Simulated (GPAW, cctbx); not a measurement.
# CsCaF3: deformation density and structure factors from DFT

Aim: compute the bonding part of the density of CsCaF3, find which reflections carry it, and see how it biases an ordinary refinement.

The structure was built from the perovskite structure type, with a starting volume within about 10 % of a database entry's, and then relaxed; it need not be the stable form. All numbers below are calculated.

## Step 1: Relax the structure

The density hangs on the geometry, so cell and atoms are relaxed first, with the symmetry held. The cutoff is set higher than for the density because stress converges slowly with plane waves.

Settings: GPAW 26.7.0, PBE, 900 eV, 3×3×3 k-points, Fermi–Dirac width 0.05 eV, BFGS to 0.03 eV/Å.

```text
cell
1.0
     4.669480711    0.000000000    0.000000000
     0.000000000    4.669480711    0.000000000
     0.000000000    0.000000000    4.669480711
Cs Ca F
1 1 3
Direct
0.000000000 0.000000000 0.000000000
0.500000000 0.500000000 0.500000000
0.000000000 0.500000000 0.500000000
0.500000000 0.000000000 0.500000000
0.500000000 0.500000000 0.000000000
```

```console
$ OMP_NUM_THREADS=1 mpirun -n 4 gpaw python run.py > gpaw.log
```

```text
BFGS:    0      -25.584912        0.390209
BFGS:    1      -25.588342        0.374281
BFGS:    2      -25.609148        0.052179
BFGS:    3      -25.615722        0.005059
cell  4.5583 4.5583 4.5583  90.00 90.00 90.00
volume 94.710 A^3, largest force 0.000 eV/A, largest stress 0.04 GPa
```

After 3 steps the volume has changed by -7.0 % and the energy by -0.031 eV; the largest stress left is 0.04 GPa. It took 15 s on 4 cores of AMD EPYC 9B45 (Zen 5) (shared host), peak memory 1.1 GiB.

Relaxed structure: Pm-3m (no. 221), a = 4.5583 Å, b = 4.5583 Å, c = 4.5583 Å, α = 90.00°, β = 90.00°, γ = 90.00°.

| atom | mult. | x | y | z |
| --- | --- | --- | --- | --- |
| Cs1 | 1 | 0 | 0 | 0 |
| Ca1 | 1 | 1/2 | 1/2 | 1/2 |
| F1 | 3 | 0 | 1/2 | 1/2 |

## Step 2: Density and charge transfer

X-rays see the whole electron density, so the PAW density is rebuilt with its core regions. Subtracting spherical free atoms from the same code cancels the cores and leaves the deformation density Δρ, the part due to bonding.

Settings: PBE, 550 eV, 4×4×4 k-points, Fermi–Dirac width 0.05 eV; primitive cell of 5 atoms.

```console
$ OMP_NUM_THREADS=1 mpirun -n 4 gpaw python run.py > gpaw.log
```

```text
|iter:   1|       0s |  -26.981615 | -0.13 |       |
|iter:   2|       0s |  -26.577159 | -1.58 | -1.14 |
|iter:   3|       0s |  -25.320557 | -0.40 | -1.18 |
...
|iter:   7|       1s |  -25.338722c| -5.35 | -3.15 |
|iter:   8|       1s |  -25.338733c| -6.47 | -3.66 |
|iter:   9|       1s |  -25.338733c| -7.53c| -4.55c|
```

```text
grid (50, 50, 50)  electrons 102.000  moved by bonding 1.147 e
deformation density beyond 0.5 A of the nuclei: max 0.184, min -0.038 e/A^3
atom        x       y       z   Voronoi charge  moment
Cs1    0.0000  0.0000  0.0000      0.287       0.00
Ca2    0.5000  0.5000  0.5000      0.142       0.00
F 3    0.0000  0.5000  0.5000     -0.143       0.00
F 4    0.5000  0.0000  0.5000     -0.143       0.00
F 5    0.5000  0.5000  0.0000     -0.143       0.00
mean inner potential of superposed free atoms 15.462 V
total magnetic moment 0.000 muB
```

Deformation density in a plane through the shortest contact of the Ca atom at the origin, in 0.01 e/Å³ (clipped at ±99); x from -1.6 to 3.9 Å, y from 2.4 down to -2.4 Å:

```text
 -2   0   4   9   .   .  11   3  -1  -2  -2  -2  -2  -1   2  10
 -2  -1   4  12   .   .  11   3  -1  -2  -2  -2  -2  -1   1   8
 -2  -2   1   6  15  13   5   0  -2  -2  -2  -2  -2  -2  -1   4
 -2  -3  -2   0   4   3  -1  -3  -2  -1   0   0  -1  -2  -3  -1
  2  -2  -3  -1   2   2  -2  -3  -1   3   5   6   3   0  -3  -2
  8   2   0   4   .   0   3  -1   3  11   8   .  14   5   0   2
 16   5   3   6   .   .   7   2   7  17   .   .  12   7   1   5
  8   2   0   4   .   0   3  -1   3  11   8   .  14   5   0   2
  2  -2  -3  -1   2   2  -2  -3  -1   3   5   6   3   0  -3  -2
 -2  -3  -2   0   4   3  -1  -3  -2  -1   0   0  -1  -2  -3  -1
 -2  -2   1   6  15  13   5   0  -2  -2  -2  -2  -2  -2  -1   4
 -2  -1   4  12   .   .  11   3  -1  -2  -2  -2  -2  -1   1   8
 -2   0   4   9   .   .  11   3  -1  -2  -2  -2  -2  -1   2  10
```

Atoms in or within 0.15 Å of the plane: Ca (0.0, 0.0), F (2.3, 0.0), F (0.0, 2.3), F (0.0, -2.3) Å. Dots mark points within about 0.45 Å of a nucleus; large values next to them are atomic features.

F gains most (-0.14 e) and Cs loses most (+0.29 e), as electronegativity suggests. Such charges fall far short of formal ones, since overlapping free atoms already put density on their neighbours. Along the shortest contact from the Ca atom at the map's origin, Ca–F at 2.28 Å, Δρ is +0.02 e/Å³ at the midpoint and highest, +0.18, 1.67 Å from Ca (points within 0.5 Å of a nucleus left out): little piles up between the atoms, as in an ionic contact (the run has a band gap). At the midpoints of other shortest contacts it is -0.01 (Cs–F, 3.22 Å) and -0.03 (F–F, 3.22 Å) e/Å³. Point values carry grid noise of about 0.01 e/Å³. The run needed 9 iterations, 4.5 s.

## Step 3: From the density to structure factors

The Fourier components of Δρ, added to those of the free atoms, give the static X-ray structure factors; the Mott–Bethe relation turns them into the Fourier components V of the potential that fast electrons feel.

```text
static structure factors of the conventional cell: F in electrons, V (Mott-Bethe) in volts
   h  k  l      d  |F| table  |F| free   |F| DFT   change   |V| free  |V| DFT  change %
   0  1  0  4.5583    24.806    24.826    24.440   -0.386     1.180    1.569     32.9
   0  1  1  3.2232    55.044    55.114    54.929   -0.185     5.473    5.566      1.7
   1  1  1  2.6317    50.632    50.510    51.236    0.727     3.851    3.608     -6.3
   0  2  0  2.2792    75.507    75.407    76.137    0.730     6.685    6.502     -2.7
   0  2  1  2.0385    21.973    22.046    21.828   -0.218     0.795    0.839      5.5
   1  2  1  1.8609    46.545    46.618    46.527   -0.092     3.248    3.264      0.5
   0  2  2  1.6116    63.540    63.504    63.618    0.114     4.839    4.824     -0.3
   1  2  2  1.5194    20.763    20.780    20.779   -0.001     0.583    0.583      0.0
   0  3  0  1.5194    20.763    20.780    20.652   -0.128     0.583    0.597      2.5
   0  3  1  1.4415    41.853    41.881    41.901    0.020     2.425    2.423     -0.1
   1  3  1  1.3744    37.044    36.999    37.007    0.008     2.285    2.285     -0.0
   2  2  2  1.3159    56.063    56.056    56.014   -0.042     3.850    3.853      0.1
   0  3  2  1.2642    19.911    19.881    19.871   -0.009     0.473    0.474      0.2
   1  3  2  1.2183    38.647    38.645    38.629   -0.016     1.965    1.966      0.1
```

The largest X-ray change is +0.73 e on 020, 1.0 % of |F|. For electrons V goes as (Z − F)/g², so a change of F counts against Z − F, which is small at low angle and wherever the atoms' terms cancel: |V| of 010 moves by +32.9 % (1.18 to 1.57 V) against -1.6 % in |F|. The tabulated Hartree–Fock atoms differ from the free DFT atoms by up to 0.12 e, so the choice of reference atom matters too.

## Step 4: The functional ladder

The same geometry is run with other functionals, to see whether the bonding signal is larger than the spread between approximations. Free atoms are LDA for LDA and PBE otherwise; meta-GGAs and hybrids keep PBE cores. Any other changed setting is in the row's label.

```csv
run,ΔF 020 (e),ΔF 111 (e),ΔF 010 (e),q(F) (e),moved (e),time
PBE,+0.730,+0.727,-0.386,-0.143,1.147,4.5 s
LDA,+0.660,+0.663,-0.373,-0.140,1.073,4.5 s
r2SCAN,+0.765,+0.779,-0.398,-0.157,1.219,19 s
```

At the base's settings ΔF(020) spans +0.660 to +0.765 e, a spread of 14 % of the PBE value; over the three listed reflections the spread is at most 16 %, so sign and size hold across the functionals. Times are from shared hosts.

## Step 5: Refining ordinary atoms against data with bonding

Routine crystallography fits spherical atoms. To see the bias, intensities are simulated from tabulated atoms plus the DFT change ΔF, so that bonding alone can misfit (3190 reflections of the full sphere, merged to the counts below, to 0.5 Å, 1.5 % proportional noise plus counting noise, assumed isotropic U as listed, Δρ smeared by the mean U) and refined with cctbx over different ranges.

| range | data | R1 | GooF | U Cs1 (true 0.0052) | U Ca1 (true 0.0075) | U F1 (true 0.0094) | largest shift (Å) | Δρ max, min (e/Å³) |
| --- | --- | --- | --- | --- | --- | --- | --- | --- |
| all data | 113 | 0.0026 | 1.21 | 0.0052 | 0.0075 | 0.0092 | 0.0000 | 0.17, -0.09 |
| low resolution, d > 0.84 | 32 | 0.0035 | 1.67 | 0.0051 | 0.0073 | 0.0093 | 0.0000 | 0.16, -0.08 |
| high order, d < 0.75 | 72 | 0.0019 | 0.97 | 0.0052 | 0.0075 | 0.0092 | 0.0000 | 0.07, -0.07 |
| occupancies free, d > 0.7 | 49 | 0.0021 | 1.27 | 0.0052 | 0.0077 | 0.0100 | 0.0000 | 0.08, -0.06 |

With all data GooF is 1.21, diluted by the many high-angle data; the misfit shows at low resolution; the top residual peak, near noise level, lies 0.00 Å from F and 2.28 Å from Ca, on the atom. No U is off by more than 3 s.u. at low resolution. Symmetry fixes every coordinate, so the shifts are zero by construction. With Cs1 held at 1 and the scale free, the other occupancies refine to Ca1 1.004(0.003) and F1 1.017(0.005), on sites that are all full: they absorb part of the misfit, and only ratios to the fixed site mean anything.

## Step 6: Answer

Bonding moves 1.15 e in the primitive cell of CsCaF3 and changes the structure factors of the conventional cell in the table above by at most 0.73 e (020, 1.0 %), and among reflections above 2 % of the strongest by up to 1.6 % (010). The shortest bond, Ca–F, has Δρ = +0.02 e/Å³ at its midpoint, which with the charge transfer marks a mainly ionic contact. At the base's settings ΔF(020) spans +0.660 to +0.765 e, a spread of 14 % of the PBE value; over the three listed reflections the spread is at most 16 %, so sign and size hold across the functionals. With all data GooF is 1.21, diluted by the many high-angle data. Limits: static density, frozen cores, no spin–orbit coupling.

[Outputs are excerpts: Python notices, other lines and further rows are left out; steps that failed or that the build refused (PBEsol, TPSS) are not shown.]

[Logs are printed without paths, hosts, clocks, repeated set-up lines and the standing remarks that a program may print on its own settings, such as how far it seeks lower states.]
